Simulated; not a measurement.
# LiH/LiF: band offsets and transmission through a thin layer, part 3 of 6

Wanted: offsets, T(E) and decay with thickness for LiH/LiF. The lead is LiH rock salt(111) and the layer set into it LiF rock salt(111), on a common net of side 2.857 Å (+0.8 % and -0.7 % against typed lattice constants near PBE's). Layer spacings come from each crystal relaxed along the normal on that net, and the joins take the mean spacing. The first steps treat the bulk crystals alone. LDA has lattice constants of its own, so the true strain differs.

LDA DFT, plane waves, PAW files (the session's first sound run).

So far. Step 3 (Band edges, strain -0.0073, crystal LiF rock salt(111)): The searched edges give 9.02 eV, as on the mesh. Step 5 (The bulk crystal and its band edges, strain 0.0076 …): The searched edges give 2.60 eV, as on the mesh.

**6. T(E) of the stack, stack LiH 16 / LiF 2, barrier thickness 2.23 Å**

This step: LDA DFT, plane waves, PAW files; ballistic transmission by layer matching, the first crystal as both leads.

System of this step: LiH (16) / LiF (2). The cell holds 18 atoms: 8 H, 9 Li and 1 F. Its edges and angles: a = 2.857 Å, b = 2.857 Å, c = 20.208 Å, α = 90.0°, β = 90.0°, γ = 120.0°. Regions: 0: LiH, 16 atoms (8 H and 8 Li); 1: LiF, 2 atoms (1 F and 1 Li). The structure's axis is c.

The layer is set into the first crystal, whose middle serves as both leads. T(E) is solved over a window about the lead's gap, at the wavevectors (0, 0) and (0, 0.5).

Input file input.yaml:

```yaml
crystal:
  lattice:
    - [2.857, 0.0, 0.0]
    - [-1.4285, 2.4742345786, 0.0]
    - [0.0, 0.0, 20.2075151402]
  atoms:
    - { symbol: H, position: [0.3333333333, 0.6666666667, 0.0] }
    - { symbol: Li, position: [0.6666666667, 0.3333333333, 0.0556295162] }
    - { symbol: H, position: [0.0, 0.0, 0.1112590324] }
    - { symbol: Li, position: [0.3333333333, 0.6666666667, 0.1668885485] }
    - { symbol: H, position: [0.6666666667, 0.3333333333, 0.2225180647] }
    - { symbol: Li, position: [0.0, 0.0, 0.2781475809] }
    - { symbol: H, position: [0.3333333333, 0.6666666667, 0.3337770971] }
    - { symbol: Li, position: [0.6666666667, 0.3333333333, 0.3894066133] }
    - { symbol: H, position: [0.0, 0.0, 0.4450361295] }
    - { symbol: Li, position: [0.3333333333, 0.6666666667, 0.5006656456] }
    - { symbol: H, position: [0.6666666667, 0.3333333333, 0.5562951618] }
    - { symbol: Li, position: [0.0, 0.0, 0.611924678] }
    - { symbol: H, position: [0.3333333333, 0.6666666667, 0.6675541942] }
    - { symbol: Li, position: [0.6666666667, 0.3333333333, 0.7231837104] }
    - { symbol: H, position: [0.0, 0.0, 0.7788132266] }
    - { symbol: Li, position: [0.3333333333, 0.6666666667, 0.8344427427] }
    - { symbol: F, position: [0.6666666667, 0.3333333333, 0.8897394361] }
    - { symbol: Li, position: [0.0, 0.0, 0.9447033066] }
kpoints:
  mp_grid: { grid: [12, 12, 1] }
scf:
  occupations: { method: fixed }
  max_iter: 120
hamiltonian:
  xc: lda
output:
  eigenvalues: true
  transmission:
    leads: [[7, 9]]
    kpoints: [[0.0, 0.0], [0.0, 0.5]]
    e_range: [-1.5, 4.6]
    de: 0.08
  write_potential: true
  write_density: true
  volumetric_format: npy
```

Run with:

```bash
$ dft run input.yaml --threads 4 --pin off --max-ram 8192MiB --backend cpu --events-out ev --progress --plain --runs-dir out
```

Numbers of over 12 decimals in the logs are rounded to 6 here.

The program printed:

```text
[...]
Crystal: 18 atoms, lattice volume = 142.845 Å³
Basis set: ecut = 420 eV, 2791 PW (Γ)
Bands: 39, of which v1, the nominal top of the filled ones, is band 21 counted from 1 (20 counted from 0)
Symmetry: 6 space group operations
[...]
k-points: 19 of 144 (time reversal used)
[...]
SCF iter   1: F=—  HF=-2744.322614 eV  |F-HF|=—  |Δ(HF+E_count)|=         —  Δρ=1.35e-2  dr2=1.81e-1  ethr=1.77e-3  ⟨swp⟩=4.3  Hψ=2679  notcnv=0  defer=273
[...]
SCF iter   8: F=-2744.218594 eV  HF=-2744.218594 eV  |F-HF|=1.53e-8  |Δ(HF+E_count)|=   1.19e-9  Δρ=5.51e-6  dr2=5.25e-8  ethr=2.38e-10  ⟨swp⟩=13.1  Hψ=4651  notcnv=0
SCF 1 converged in 8 iterations: F = -2744.218594 eV  dr2 = 5.25e-8
[...]
transmission: 11 of 52 steps passed
transmission: 19 of 52 steps passed
[...]
transmission: 52 of 52 steps passed
SCF converged after 8 iterations
Free energy (F): -2744.218594 eV
[...]
Internal energy: -2744.218594 eV  (E = F + TS)
E sigma→0 (E₀):  -2744.218594 eV
Fermi energy:    1.078508 eV
[...]
--- Band table (eV; the first three rows and the last of 19) ---
  k-point 0: bands = [... 17 lower, -2.9128, -2.0357, -1.8341, -1.3311, 6.0151, 6.8932, 7.3554, 9.2102, ... 14 higher]
  k-point 1: bands = [... 17 lower, -2.7894, -1.9283, -1.7025, -1.1989, 6.1083, 6.9870, 7.3686, 9.2935, ... 14 higher]
  k-point 2: bands = [... 17 lower, -2.4405, -1.6129, -1.3182, -0.8112, 6.2699, 7.2225, 7.4031, 9.4860, ... 14 higher]
  k-point 18: bands = [... 17 lower, -0.0169, -0.0139, 0.1585, 0.1700, 5.9089, 5.9135, 5.9233, 6.0021, ... 14 higher]
--- Transmission ---
  basis      : 61 plane waves across, 26 finite elements along
  points     : 2, as listed
  energies   : 77 from -1.500000 to 4.580000 eV about the Fermi level, 0.080000 eV apart; the leads are filled to 1.539640 eV, and channels, transmission and decay are at 1.540000 eV
  crystal 0  : H1Li1, at the sites [7, 9], period 2.2483 Å, over 19.11 Å; its Hamiltonian steps by up to 2.4 meV
    offset         : up to 0.0000 Å between an atom of the period and one for which it stands
    channels       : 0.000000e0 a spin
    conductance    : none, the energies end too early or step too widely for 300 K: set another output.transmission.e_range or a lower de, or, where they end at an eighth of basis.ecutwfc, a higher one
    slowest decay  : 0.2212 /Å at (0.0000, 0.5000)
  junction   : crystal 0 to crystal 0, 8.10 to 26.06 Å
    transmission   : 0.000000e0 a spin
[...]
```

It took 3.5 s on 4 threads of Arm Neoverse V2, shared host; peak memory 0.42 GiB.

A gap read on the k-mesh alone can miss the band edges.

This step gave:

- free energy: -2744.2186 eV
- Fermi energy: 1.079 eV
- gap on the k-mesh: 3.079 eV
- potential step in the lower lead: 2.4 meV
- slowest decay in the lead, at its filling level: 0.2212 Å⁻¹

One spin. The transmission, mean over the listed wavevectors by energy, zero at the highest filled level on the SCF mesh:

```
energy (eV)  transmission, mean over the listed wavevectors
    -1.5000                                           0.103
    -1.2600                                           0.110
    -1.0200                                           0.113
    -0.9400                                           0.114
    -0.7800                                           0.113
    -0.4600                                           0.105
    -0.2200                                          0.0889
     0.0200                                          0.0537
     0.2600                                               0
     0.5000                                               0
     0.7400                                               0
     0.9800                                               0
     1.2200                                               0
     1.4600                                               0
     1.7800                                               0
     2.0200                                               0
     2.2600                                               0
     2.5000                                               0
     2.7400                                               0
     2.9800                                          0.0483
     3.2200                                          0.0836
     3.4600                                           0.104
     3.7800                                           0.121
     4.0200                                           0.131
     4.2600                                           0.141
     4.5000                                           0.156
```

Lower lead, k parallel (0, 0); values up to 1.5 1/Å, a degenerate pair printed once or twice; energies at which all values exceed this have no row. The Im kz of the slowest decaying states by energy, zero at the highest filled level on the SCF mesh:

energy (eV), Im kz of the slowest decaying states (Å⁻¹) and a bar from the least value:
```
    -1.50      0.299 ##############
    -1.34      0.319 #################
    -1.18      0.336 ###################
    -1.02      0.351 #####################
    -0.86      0.364 #######################
    -0.70      0.374 #########################
    -0.54      0.383 ##########################
    -0.38      0.391 ###########################
    -0.22      0.398 ############################
    -0.06      0.403 ############################
     0.02      0.405 #############################
     0.18      0.409 #############################
     0.34      0.412 ##############################
     0.50      0.413 ##############################
     0.66      0.415 ##############################
     0.82      0.415 ##############################
     0.98      0.414 ##############################
     1.14      0.413 ##############################
     1.30      0.411 ##############################
     1.46      0.409 #############################
     1.62      0.405 #############################
     1.78      0.401 ############################
     1.94      0.397 ############################
     2.10      0.391 ###########################
     2.26      0.385 ##########################
     2.42      0.379 #########################
     2.58      0.371 ########################
     2.74      0.363 #######################
     2.90      0.354 ######################
     3.14      0.340 ####################
     3.30      0.329 ##################
     3.46      0.317 #################
     3.62      0.304 ###############
     3.78      0.289 #############
     3.94      0.274 ###########
     4.10      0.257 #########
     4.26      0.238 ######
     4.42      0.217 ###
     4.58      0.192
```

Lower lead, k parallel (0, 0.5); values up to 1.5 1/Å, a degenerate pair printed once or twice; energies at which all values exceed this have no row. Im kz of the slowest decaying states against energy, zero at the highest filled level on the SCF mesh:

```
energy (eV)  decay 1 (Å⁻¹)  decay 2 (Å⁻¹)  decay 3 (Å⁻¹)
      -1.50           1.35              -              -
      -1.34           1.35              -              -
      -1.18           1.34              -              -
      -1.02           1.33              -              -
      -0.86           1.32              -              -
      -0.70           1.31              -              -
      -0.54           1.30              -              -
      -0.38           1.29              -              -
      -0.22           1.28              -              -
      -0.06           1.27              -              -
       0.02           1.26              -              -
       0.18           1.25              -              -
       0.34          0.109           1.24              -
       0.50          0.152           1.23              -
       0.66          0.179           1.22              -
       0.82          0.198           1.21              -
       0.98          0.210           1.20              -
       1.14          0.218           1.19              -
       1.30          0.222           1.18              -
       1.46          0.222           1.17              -
       1.62          0.219           1.15              -
       1.78          0.213           1.14              -
       1.94          0.204           1.13           1.49
       2.10          0.190           1.11           1.48
       2.26          0.173           1.10           1.46
       2.42          0.149           1.08           1.45
       2.58          0.117           1.07           1.43
       2.74         0.0630           1.05           1.42
       2.90           1.04           1.40              -
       3.14           1.01           1.38              -
       3.30          0.899           1.09           1.37
       3.46          0.818           1.13           1.35
       3.62          0.751           1.15           1.33
       3.78          0.687           1.17           1.32
       3.94          0.623           1.18           1.30
       4.10          0.556           1.19           1.29
       4.26          0.483           1.20           1.27
       4.42          0.399           1.21           1.25
       4.58          0.293           1.22           1.23
```

Lower lead, k parallel (0, 0.5). Table of Re kz of states that move upwards, channel 1 by energy, zero at the highest filled level on the SCF mesh:

```
energy (eV)  Re kz of states that move upwards, channel 1 (Å⁻¹)
    -1.5000                                               0.319
    -1.2600                                               0.399
    -1.0200                                               0.473
    -0.7800                                               0.545
    -0.4600                                               0.639
    -0.2200                                               0.712
     0.0200                                               0.797
     0.2600                                                   -
     0.5000                                                   -
     0.7400                                                   -
     0.9800                                                   -
     1.2200                                                   -
     1.4600                                                   -
     1.7800                                                   -
     2.0200                                                   -
     2.2600                                                   -
     2.5000                                                   -
     2.7400                                                   -
     2.9800                                                1.04
     3.2200                                                1.11
     3.4600                                                1.16
     3.7800                                                1.22
     4.0200                                                1.27
     4.2600                                                1.31
     4.5000                                                1.35
```

At the listed wavevectors the lead's channels close after +0.18 eV and open again at +2.82 eV (grid energies). Its valence band reaches above the zero since the cell's top filled level lies under the lead's edge, as confinement in a finite cell can make it. At +3.02 eV, 0.2 eV over the upper of these grid energies, the mean transmission is 0.055, and at -0.02 eV it is 0.061. In the worse lead the potential repeats within 2.4 meV, which the program lets pass.

(Part 3 of 6 ends here.)

[Logs are printed without paths, hosts, clocks, repeated set-up lines and the standing remarks that a program may print on its own settings, such as how far it seeks lower states.]

[Hosts, paths, dates, database ids (printed as entryN), source tags and the programs' standing remarks are cut or masked in the printed files.]
